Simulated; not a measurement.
**Y on W(100): change of the work function**

Aim: the work function of W(100) at several coverages of Y (hollow site), and the dipole that each adsorbate carries.

Main program and level: unnamed code; plane-wave DFT, PBE, built-in PAW, in the first sound run; inputs show where later runs differ.

**1. Starting point**

The cell holds 5 atoms: 5 W. Its edges and angles: a = 3.160 Å, b = 3.160 Å, c = 24.320 Å, α = 90.0°, β = 90.0°, γ = 90.0°. Vacuum lies along c.

Coordinates:

```cif
data_structure
_symmetry_space_group_name_H-M 'P 1'
_symmetry_Int_Tables_number 1
_cell_length_a 3.1600
_cell_length_b 3.1600
_cell_length_c 24.3200
_cell_angle_alpha 90.000
_cell_angle_beta 90.000
_cell_angle_gamma 90.000
_cell_volume 242.85
loop_
_atom_site_label
_atom_site_type_symbol
_atom_site_fract_x
_atom_site_fract_y
_atom_site_fract_z
_atom_site_occupancy
W1 W 0.00000 0.00000 0.37007 1
W2 W 0.50000 0.50000 0.43503 1
W3 W 0.00000 0.00000 0.50000 1
W4 W 0.50000 0.50000 0.56497 1
W5 W 0.00000 0.00000 0.62993 1
```

**2. The clean slab**

The bare slab comes first, as the zero from which every change is counted. The two lowest layers are held at bulk places and the upper ones relax. The dipole correction removes the false field that a one-sided slab makes across the periodic vacuum, so each face gets a flat vacuum level of its own.

The input, input.yaml:

```yaml
crystal:
  lattice:
    - [3.16, 0.0, 0.0]
    - [0.0, 3.16, 0.0]
    - [0.0, 0.0, 24.32]
  atoms:
    - { symbol: W, position: [0.0, 0.0, 0.3700657895] }
    - { symbol: W, position: [0.5, 0.5, 0.4350328947] }
    - { symbol: W, position: [0.0, 0.0, 0.5] }
    - { symbol: W, position: [0.5, 0.5, 0.5649671053] }
    - { symbol: W, position: [0.0, 0.0, 0.6299342105] }
kpoints:
  mp_grid: { grid: [10, 10, 1] }
hamiltonian:
  xc: pbe
scf:
  occupations: { method: fermi_dirac, width: 0.1 }
  convergence: { dr2_threshold: 1.0e-08 }
efield:
  axis: 3
  dipole_correction: true
  ramp_position: 0.97
  ramp_width: 0.06
relax:
  f_tol: 0.02
  max_steps: 60
  constraints: [{ sites: [0, 1] }]
output:
  write_potential: true
  write_density: true
  volumetric_format: npy
```

Launch:

```console
> dft run input.yaml --threads 4 --pin off --max-ram 12288MiB --backend cpu --events-out ev --progress --plain --runs-dir out
```

Numbers of over 12 decimals in the logs are rounded to 6 here.

The program printed:

```text
Engine: dft, x86_64-unknown-linux-gnu
Pseudopotentials: kind: paw
Pseudopotential: W, paw, valence charge 14, recommended cutoff 420 eV (normal), W.paw
Functional definition: PBE
  parameter kappa = 0.804
  parameter beta = 0.066725
  exchange = pbe_x(kappa = kappa, mu = beta*pi^2/3)
  correlation = pbe_c(beta = beta)
Crystal: 5 atoms, lattice volume = 242.850 Å³
Basis set: ecut = 420 eV, 4785 PW (Γ), exchange–correlation on 48×48×360 points (8 copies of the dense FFT grid, shifted against one another)
Bands: 42, of which v1, the nominal top of the filled ones, is band 35 counted from 1 (34 counted from 0)
Symmetry: 8 space group operations
k-points: 21 of 100
Non-local potential: W, projectors of the file, l = 0: 3, l = 1: 2, l = 2: 2, l = 3: 1
PAW form: soft (Blöchl's): semilocal exchange-correlation on the pseudo side does not see the compensation charge
PAW one-centre angular grid: W, 590 points (default); XC on 64 Gauss nodes
Initial density: superposition of atomic densities (neutral atoms: chi_scale 0, normalization atom), corrected by the library's trained network
Initial wavefunctions: pseudopotential atomic-orbital guess
Functional: x = pbe(κ = 0.804, μ = 0.219515), c = pbe(β = 0.066725)
SCF iter   1: F=—  HF=-51918.943700 eV  |F-HF|=—  |Δ(HF+E_count)|=         —  Δρ=5.77e-3  dr2=2.38e-1  ethr=1.77e-3  p=0.000 e·Å  D=1.75e-13 V/Å  ΔV_dip=-0.00 eV  dr2_dipole=4.79e-8  V_vac-E_F(+/−)=4.36/4.36 eV  ⟨swp⟩=8.6  Hψ=4224  notcnv=0
efield: sawtooth ramp at fractional position 0.9700 (set: `efield.ramp_position`, or a place that a band, a saddle search or an elastic batch's reference lends), width 0.0600; the density the first Hamiltonian is built on has a dipole p = 0.000 e·Å; the dipole correction subtracts the counter field D = 1.75e-13 V/Å, which shifts the + side's vacuum level by -0.00 eV against the − side's; the planar-averaged density in the ramp window peaks in size at 1.3e-5 e/Å³
preconditioner: auto → LDOS  [metal: Δε(μ)=0.051 eV  Ē_g=4.216 eV  σ=0.100 eV  W_gap=0.13  n_scr=44 (ndim 8)  ℏωp=13.1 eV  f_vac=0.578  D(μ)=6.66/eV (n_scr^D=44)  β→1.0]
SCF iter   2: F=—  HF=-51918.927674 eV  |F-HF|=—  |Δ(HF+E_count)|=   1.60e-2  Δρ=4.23e-3  dr2=9.92e-2  ethr=3.40e-4  p=-0.000 e·Å  D=-4.49e-6 V/Å  ΔV_dip=0.00 eV  dr2_dipole=1.54e-7  V_vac-E_F(+/−)=4.27/4.27 eV  ⟨swp⟩=2.3  Hψ=1521  notcnv=0
SCF iter   3: F=—  HF=-51918.917963 eV  |F-HF|=—  |Δ(HF+E_count)|=   9.71e-3  Δρ=1.05e-3  dr2=7.66e-3  ethr=1.42e-4  p=-0.000 e·Å  D=-1.75e-6 V/Å  ΔV_dip=0.00 eV  dr2_dipole=1.28e-8  V_vac-E_F(+/−)=4.27/4.27 eV  ⟨swp⟩=2.0  Hψ=1340  notcnv=0
SCF iter   4: F=—  HF=-51918.918182 eV  |F-HF|=—  |Δ(HF+E_count)|=   2.19e-4  Δρ=3.29e-4  dr2=3.65e-4  ethr=1.09e-5  p=-0.000 e·Å  D=-2.36e-8 V/Å  ΔV_dip=0.00 eV  dr2_dipole=4.33e-10  V_vac-E_F(+/−)=4.25/4.25 eV  ⟨swp⟩=2.4  Hψ=1204  notcnv=0
SCF iter   5: F=—  HF=-51918.918259 eV  |F-HF|=—  |Δ(HF+E_count)|=   7.66e-5  Δρ=1.30e-4  dr2=2.94e-5  ethr=5.22e-7  p=-0.000 e·Å  D=-2.79e-7 V/Å  ΔV_dip=0.00 eV  dr2_dipole=3.49e-10  V_vac-E_F(+/−)=4.24/4.24 eV  ⟨swp⟩=3.0  Hψ=1372  notcnv=0
SCF iter   6: F=—  HF=-51918.918299 eV  |F-HF|=—  |Δ(HF+E_count)|=   4.06e-5  Δρ=4.90e-5  dr2=6.88e-6  ethr=4.21e-8  p=-0.000 e·Å  D=-6.25e-9 V/Å  ΔV_dip=0.00 eV  dr2_dipole=5.57e-12  V_vac-E_F(+/−)=4.24/4.24 eV  ⟨swp⟩=2.8  Hψ=1605  notcnv=0
SCF iter   7: F=—  HF=-51918.918591 eV  |F-HF|=—  |Δ(HF+E_count)|=   2.92e-4  Δρ=1.24e-5  dr2=3.01e-7  ethr=9.83e-9  p=0.000 e·Å  D=6.77e-8 V/Å  ΔV_dip=-0.00 eV  dr2_dipole=7.20e-12  V_vac-E_F(+/−)=4.24/4.24 eV  ⟨swp⟩=2.6  Hψ=1584  notcnv=0
SCF iter   8: F=—  HF=-51918.918592 eV  |F-HF|=—  |Δ(HF+E_count)|=   1.14e-6  Δρ=3.04e-6  dr2=3.21e-8  ethr=4.30e-10  p=0.000 e·Å  D=5.26e-8 V/Å  ΔV_dip=-0.00 eV  dr2_dipole=8.07e-14  V_vac-E_F(+/−)=4.24/4.24 eV  ⟨swp⟩=3.0  Hψ=1722  notcnv=0
SCF iter   9: F=-51918.918592 eV  HF=-51918.918592 eV  |F-HF|=9.33e-9  |Δ(HF+E_count)|=   8.30e-8  Δρ=9.99e-7  dr2=7.32e-9  ethr=1.43e-11  p=0.000 e·Å  D=1.30e-8 V/Å  ΔV_dip=-0.00 eV  dr2_dipole=3.34e-12  V_vac-E_F(+/−)=4.24/4.24 eV  ⟨swp⟩=11.2  Hψ=6736  notcnv=0
SCF 1 converged in 9 iterations: F = -51918.918592 eV  dr2 = 7.32e-9
  greatest PAW one-centre occupation: 1.000 electrons in one spin orbital (limit 2), on the W atom at site 4 (counted from 0), in its partial waves of l = 0
relax step   1: F+E_penalty+E_count = -51918.91859229 eV  Δ(F+E_penalty+E_count) = +0.000e0 eV  max|allowed force component| = 1.639e0 eV/Å  Δτ_max = 0.0000 Å  (9 SCF iters, accepted)
Initial density: handed on by an earlier stage of this run
Initial wavefunctions: those handed on with the density
SCF iter   1: F=—  HF=-51918.879995 eV  |F-HF|=—  |Δ(HF+E_count)|=         —  Δρ=1.51e-2  dr2=5.56e0  ethr=3.10e-3  p=-0.000 e·Å  D=-1.12e-7 V/Å  ΔV_dip=0.00 eV  dr2_dipole=1.66e0  V_vac-E_F(+/−)=4.29/4.29 eV  ⟨swp⟩=6.5  Hψ=2745  notcnv=0
efield: sawtooth ramp at fractional position 0.9700 (set: `efield.ramp_position`, or a place that a band, a saddle search or an elastic batch's reference lends), width 0.0600; the density the first Hamiltonian is built on has a dipole p = -0.000 e·Å; the dipole correction subtracts the counter field D = -1.12e-7 V/Å, which shifts the + side's vacuum level by +0.00 eV against the − side's; the planar-averaged density in the ramp window peaks in size at 1.6e-6 e/Å³
preconditioner: auto → LDOS  [metal: Δε(μ)=0.005 eV  Ē_g=4.376 eV  σ=0.100 eV  W_gap=0.01  n_scr=44 (ndim 8)  ℏωp=13.1 eV  f_vac=0.587  D(μ)=5.22/eV (n_scr^D=14)  β→1.0]
SCF iter   2: F=—  HF=-51918.741161 eV  |F-HF|=—  |Δ(HF+E_count)|=   1.39e-1  Δρ=5.15e-3  dr2=4.53e-1  ethr=3.10e-3  p=0.010 e·Å  D=7.19e-3 V/Å  ΔV_dip=-0.17 eV  dr2_dipole=4.88e-2  V_vac-E_F(+/−)=4.03/4.20 eV  ⟨swp⟩=2.5  Hψ=1370  notcnv=0
SCF iter   3: F=—  HF=-51918.718250 eV  |F-HF|=—  |Δ(HF+E_count)|=   2.29e-2  Δρ=2.20e-3  dr2=7.77e-2  ethr=6.46e-4  p=0.001 e·Å  D=8.05e-4 V/Å  ΔV_dip=-0.02 eV  dr2_dipole=3.64e-3  V_vac-E_F(+/−)=4.21/4.23 eV  ⟨swp⟩=2.6  Hψ=1355  notcnv=0
SCF iter   4: F=—  HF=-51918.711393 eV  |F-HF|=—  |Δ(HF+E_count)|=   6.86e-3  Δρ=4.65e-4  dr2=2.81e-3  ethr=1.11e-4  p=0.004 e·Å  D=2.81e-3 V/Å  ΔV_dip=-0.07 eV  dr2_dipole=7.59e-4  V_vac-E_F(+/−)=4.16/4.23 eV  ⟨swp⟩=2.4  Hψ=1325  notcnv=0
SCF iter   5: F=—  HF=-51918.711072 eV  |F-HF|=—  |Δ(HF+E_count)|=   3.21e-4  Δρ=1.40e-4  dr2=1.27e-4  ethr=4.02e-6  p=0.004 e·Å  D=2.99e-3 V/Å  ΔV_dip=-0.07 eV  dr2_dipole=1.78e-6  V_vac-E_F(+/−)=4.16/4.23 eV  ⟨swp⟩=2.5  Hψ=1445  notcnv=0
[...]
SCF iter   5: F=—  HF=-51919.038298 eV  |F-HF|=—  |Δ(HF+E_count)|=   1.15e-4  Δρ=1.03e-4  dr2=4.71e-5  ethr=3.83e-6  p=0.006 e·Å  D=4.72e-3 V/Å  ΔV_dip=-0.11 eV  dr2_dipole=1.69e-6  V_vac-E_F(+/−)=4.14/4.25 eV  ⟨swp⟩=2.1  Hψ=1332  notcnv=0
SCF iter   6: F=—  HF=-51919.038302 eV  |F-HF|=—  |Δ(HF+E_count)|=   4.62e-6  Δρ=3.72e-5  dr2=7.12e-6  ethr=6.73e-8  p=0.006 e·Å  D=4.64e-3 V/Å  ΔV_dip=-0.11 eV  dr2_dipole=2.83e-7  V_vac-E_F(+/−)=4.14/4.25 eV  ⟨swp⟩=2.9  Hψ=1694  notcnv=0
SCF iter   7: F=—  HF=-51919.038588 eV  |F-HF|=—  |Δ(HF+E_count)|=   2.86e-4  Δρ=1.66e-5  dr2=1.81e-6  ethr=1.02e-8  p=0.006 e·Å  D=4.57e-3 V/Å  ΔV_dip=-0.11 eV  dr2_dipole=1.38e-7  V_vac-E_F(+/−)=4.14/4.25 eV  ⟨swp⟩=2.2  Hψ=1214  notcnv=0
SCF iter   8: F=—  HF=-51919.038589 eV  |F-HF|=—  |Δ(HF+E_count)|=   2.16e-7  Δρ=4.09e-6  dr2=4.58e-8  ethr=2.59e-9  p=0.006 e·Å  D=4.55e-3 V/Å  ΔV_dip=-0.11 eV  dr2_dipole=3.81e-10  V_vac-E_F(+/−)=4.14/4.25 eV  ⟨swp⟩=2.0  Hψ=1163  notcnv=0
SCF iter   9: F=—  HF=-51919.038589 eV  |F-HF|=—  |Δ(HF+E_count)|=   8.71e-8  Δρ=1.79e-6  dr2=1.89e-8  ethr=1.43e-11  p=0.006 e·Å  D=4.55e-3 V/Å  ΔV_dip=-0.11 eV  dr2_dipole=9.88e-10  V_vac-E_F(+/−)=4.14/4.25 eV  ⟨swp⟩=12.2  Hψ=7263  notcnv=0
SCF iter  10: F=-51919.038589 eV  HF=-51919.038589 eV  |F-HF|=4.21e-9  |Δ(HF+E_count)|=   1.30e-8  Δρ=6.00e-7  dr2=1.70e-9  ethr=1.43e-11  p=0.006 e·Å  D=4.55e-3 V/Å  ΔV_dip=-0.11 eV  dr2_dipole=1.01e-10  V_vac-E_F(+/−)=4.14/4.25 eV  ⟨swp⟩=10.8  Hψ=6274  notcnv=0
SCF 3 converged in 10 iterations: F = -51919.038589 eV  dr2 = 1.70e-9
  greatest PAW one-centre occupation: 1.000 electrons in one spin orbital (limit 2), on the W atom at site 0 (counted from 0), in its partial waves of l = 0
relax step   3: F+E_penalty+E_count = -51919.03858875 eV  Δ(F+E_penalty+E_count) = -1.200e-1 eV  max|allowed force component| = 1.109e-1 eV/Å  Δτ_max = 0.0949 Å  (10 SCF iters, accepted)
SCF iter   1: F=—  HF=-51919.039367 eV  |F-HF|=—  |Δ(HF+E_count)|=         —  Δρ=7.19e-4  dr2=1.77e-2  ethr=2.06e-4  p=0.006 e·Å  D=4.55e-3 V/Å  ΔV_dip=-0.11 eV  dr2_dipole=6.02e-3  V_vac-E_F(+/−)=4.13/4.25 eV  ⟨swp⟩=1.9  Hψ=1348  notcnv=0
efield: sawtooth ramp at fractional position 0.9700 (set: `efield.ramp_position`, or a place that a band, a saddle search or an elastic batch's reference lends), width 0.0600; the density the first Hamiltonian is built on has a dipole p = 0.006 e·Å; the dipole correction subtracts the counter field D = 4.55e-3 V/Å, which shifts the + side's vacuum level by -0.11 eV against the − side's; the planar-averaged density in the ramp window peaks in size at 2.0e-6 e/Å³
preconditioner: auto → LDOS  [metal: Δε(μ)=0.027 eV  Ē_g=4.265 eV  σ=0.100 eV  W_gap=0.07  n_scr=44 (ndim 8)  ℏωp=13.1 eV  f_vac=0.582  D(μ)=6.19/eV (n_scr^D=44)  β→1.0]
SCF iter   2: F=—  HF=-51919.039127 eV  |F-HF|=—  |Δ(HF+E_count)|=   2.40e-4  Δρ=1.91e-4  dr2=2.85e-4  ethr=2.53e-5  p=0.006 e·Å  D=4.61e-3 V/Å  ΔV_dip=-0.11 eV  dr2_dipole=1.17e-5  V_vac-E_F(+/−)=4.14/4.25 eV  ⟨swp⟩=1.2  Hψ=1060  notcnv=0
SCF iter   3: F=—  HF=-51919.039082 eV  |F-HF|=—  |Δ(HF+E_count)|=   4.43e-5  Δρ=1.47e-4  dr2=2.39e-4  ethr=4.07e-7  p=0.006 e·Å  D=4.64e-3 V/Å  ΔV_dip=-0.11 eV  dr2_dipole=1.45e-6  V_vac-E_F(+/−)=4.14/4.25 eV  ⟨swp⟩=3.4  Hψ=1818  notcnv=0
SCF iter   4: F=—  HF=-51919.039064 eV  |F-HF|=—  |Δ(HF+E_count)|=   1.84e-5  Δρ=1.73e-5  dr2=1.82e-6  ethr=3.42e-7  p=0.006 e·Å  D=4.58e-3 V/Å  ΔV_dip=-0.11 eV  dr2_dipole=6.73e-8  V_vac-E_F(+/−)=4.14/4.25 eV  ⟨swp⟩=2.0  Hψ=1140  notcnv=0
SCF iter   5: F=—  HF=-51919.039341 eV  |F-HF|=—  |Δ(HF+E_count)|=   2.77e-4  Δρ=5.75e-6  dr2=1.23e-7  ethr=2.59e-9  p=0.006 e·Å  D=4.55e-3 V/Å  ΔV_dip=-0.11 eV  dr2_dipole=8.24e-9  V_vac-E_F(+/−)=4.14/4.25 eV  ⟨swp⟩=3.0  Hψ=1642  notcnv=0
SCF iter   6: F=—  HF=-51919.039341 eV  |F-HF|=—  |Δ(HF+E_count)|=   2.08e-7  Δρ=2.11e-6  dr2=5.19e-8  ethr=1.43e-11  p=0.006 e·Å  D=4.52e-3 V/Å  ΔV_dip=-0.11 eV  dr2_dipole=1.64e-8  V_vac-E_F(+/−)=4.14/4.25 eV  ⟨swp⟩=12.2  Hψ=7432  notcnv=0
SCF iter   7: F=-51919.039341 eV  HF=-51919.039341 eV  |F-HF|=8.97e-9  |Δ(HF+E_count)|=   6.31e-9  Δρ=8.71e-7  dr2=3.27e-9  ethr=1.43e-11  p=0.006 e·Å  D=4.51e-3 V/Å  ΔV_dip=-0.11 eV  dr2_dipole=1.75e-10  V_vac-E_F(+/−)=4.14/4.25 eV  ⟨swp⟩=9.3  Hψ=6767  notcnv=0
SCF 4 converged in 7 iterations: F = -51919.039341 eV  dr2 = 3.27e-9
relax step   4: F+E_penalty+E_count = -51919.03934085 eV  Δ(F+E_penalty+E_count) = -7.521e-4 eV  max|allowed force component| = 1.137e-2 eV/Å  Δτ_max = 0.0081 Å  (7 SCF iters, accepted)
NSCF: frozen V_eff on 21 k-points
the band table was solved once a step of the walk had ended and its energy, with any forces and stress, was formed, with the checks that follow a solve (4289 applications of the Hamiltonian). They found nothing against the state; the energy, forces and stress were not computed again (output.eigenvalues in the input reference)
WARN: The output density's exchange-correlation potential varies sharply where the density is thin. Do not read a vacuum level from v_tot or v_xc, or from such a field of the output density. On a cell that repeats whose density bears no net charge and no dipole along the vacuum's axis use v_es (v_loc + v_h of the components); under efield.dipole_correction with no amplitude use v_es + v_field, which holds any externa [...]
SCF converged after 7 iterations
Free energy (F): -51919.039341 eV
Harris-Foulkes:  -51919.039341 eV  (|F-HF|=8.97e-9)
Internal energy: -51918.842746 eV  (E = F + TS)
E sigma→0 (E₀):  -51918.941043 eV
Entropy (-TS):   -0.196595 eV (-39.319 meV/atom)
Fermi energy:    4.620243 eV
Dipole field:    D = 0.004493 V/Å  (p = 0.006030 e·Å, saw-weighted, corrected)
Work function:   Φ+ = 4.1402 eV   Φ− = 4.2494 eV
Levels:          The Fermi level and band energies are counted from a zero that moves with the ramp; work functions are not
--- Per-component energies (eV) ---
  E_band       = -1645.525444
  E_kinetic    = 2239.554233
  E_local      = -86120.570991  (includes V_loc(G=0)·N_el)
  E_nonlocal   = 8.038723
  E_hartree    = 42018.601512
  E_xc         = -1327.547464
  E_vxc        = -1184.523890  (∫ρ·V_xc dr)
  E_paw        = -42812.973405  (= ΣΔE_a)
  E_vpaw       = -625.236123  (= ΣTr[D̂ρ^β])
  E_aug_tail   = -0.000292  (compensation charges beyond the density's cutoff)
  E_efield     = 0.000014  (sawtooth field / dipole correction)
  E_vefield    = 0.002352  (∫n·V_field dr)
  E_ewald      = 34076.054925
  E_smearing   = -0.196595  (= −TS)
  E_closure    = -0.000000  (closes the sum)
  Σ components = -51919.039341   (vs F -51919.039341, Δ=0.00e0)
--- Forces (eV/Å), atoms counted from 1 ---
  atom   1  W      0.00000000    -0.00000000     1.20959444
  atom   2  W     -0.00000000    -0.00000000    -1.22296269
  atom   3  W      0.00000000     0.00000000     0.00014562
  atom   4  W      0.00000000    -0.00000000     0.01137147
  atom   5  W      0.00000000    -0.00000000     0.00182171
  max |Σ_I F_I| component: 2.95e-5 eV/Å
--- Band table (eV; the first three rows and the last of 21) ---
  k-point 0: bands = [... 31 lower, 3.9705, 3.9705, 4.2691, 4.4037, 4.5664, 4.7148, 4.7280, 4.7280, ... 3 higher]
  k-point 1: bands = [... 31 lower, 3.9594, 4.0699, 4.0781, 4.2619, 4.4865, 4.7449, 5.3699, 5.3799, ... 3 higher]
  k-point 2: bands = [... 31 lower, 3.7211, 3.7457, 3.8845, 3.9815, 5.0012, 5.2755, 5.4385, 5.6903, ... 3 higher]
  k-point 20: bands = [... 31 lower, 3.6825, 3.6825, 6.3997, 6.3997, 6.4530, 6.5928, 7.0133, 7.0133, ... 3 higher]
--- Relaxed structure (4 steps of the walk, 3 accepted, 0 SCFs on fresh bases) ---
  F+E_penalty+E_count = -51919.03934085 eV   max|allowed force component| = 1.137e-2 eV/Å
  atoms:
    - { symbol: W, position: [0.0, 0.0, 0.3700657895] }
    - { symbol: W, position: [0.500000, 0.500000, 0.435033] }
    - { symbol: W, position: [-1.88175213188497e-19, 0, 0.499874] }
    - { symbol: W, position: [0.500000, 0.500000, 0.567443] }
    - { symbol: W, position: [-5.78632875320741e-18, 0, 0.626065] }
```

Run time: 25 s. Hardware: 4 threads of Intel Xeon Platinum 8259CL at 2.50GHz (Skylake/Cascade Lake), shared host; peak memory 0.69 GiB; 94 s of CPU time.

Relaxation path:

```tsv
step	energy less that of the first step (eV)	largest force component (eV/Å)
1	0.0000	1.6387
2	0.2072	2.8808
3	-0.1200	0.1109
4	-0.1207	0.0114
```

Relaxation step 2 was tried and not accepted.

Forces are held to the 8 operations that the run works with; a distortion that breaks them can't arise in this run.

The atoms that moved most (Å):

```tsv
atom	dx	dy	dz	length
W5	0.000	0.000	-0.094	0.094
W4	0.000	0.000	0.060	0.060
```

Numbers from this step:

```yaml
energy_at_zero_smearing: -51918.9410 eV
work_function_upper_face: 4.140 eV
work_function_lower_face: 4.249 eV
dipole_along_the_normal: 0.006030 e·Å
step_between_the_vacuum_levels: -0.1093 eV
```

Running mean over 1.58 Å of the planar mean; the ramp of the sawtooth is left out. The electron's electrostatic potential energy less the Fermi level by z:

```tsv
z (Å)	electron's electrostatic potential energy less the Fermi level (eV)
3.0	4.25
3.5	4.25
4.0	4.25
4.5	4.25
5.0	4.24
5.5	4.22
6.0	4.16
6.5	3.97
7.0	3.41
7.5	1.69
8.0	-2.57
8.5	-7.98
9.0	-11.3
9.5	-12.1
10.0	-12.3
10.5	-12.5
11.0	-12.7
11.5	-12.7
12.0	-12.6
12.5	-12.2
13.0	-12.0
13.5	-12.4
14.0	-13.4
14.5	-13.9
15.0	-13.0
15.5	-10.1
16.0	-5.09
16.5	0.0723
17.0	2.80
17.5	3.69
18.0	3.99
18.5	4.09
19.0	4.12
19.5	4.13
20.0	4.14
20.5	4.14
21.0	4.14
```

The relaxation took 4 steps and lowered the energy by 0.12 eV; the largest force on the free atoms ends at 0.011 eV/Å.

The work function of the upper face is 4.14 eV.

[end of part 1 of 6]

[Logs are printed without paths, hosts, clocks, repeated set-up lines and the standing remarks that a program may print on its own settings, such as how far it seeks lower states.]

[Hosts, paths, dates, database ids (printed as entryN), source tags and the programs' standing remarks are cut or masked in the printed files.]

[Maps of the electrostatic potential energy from the program leave out the sawtooth potential of an applied field or a dipole correction, so their vacuum need not be flat; planar profiles and work functions include it.]
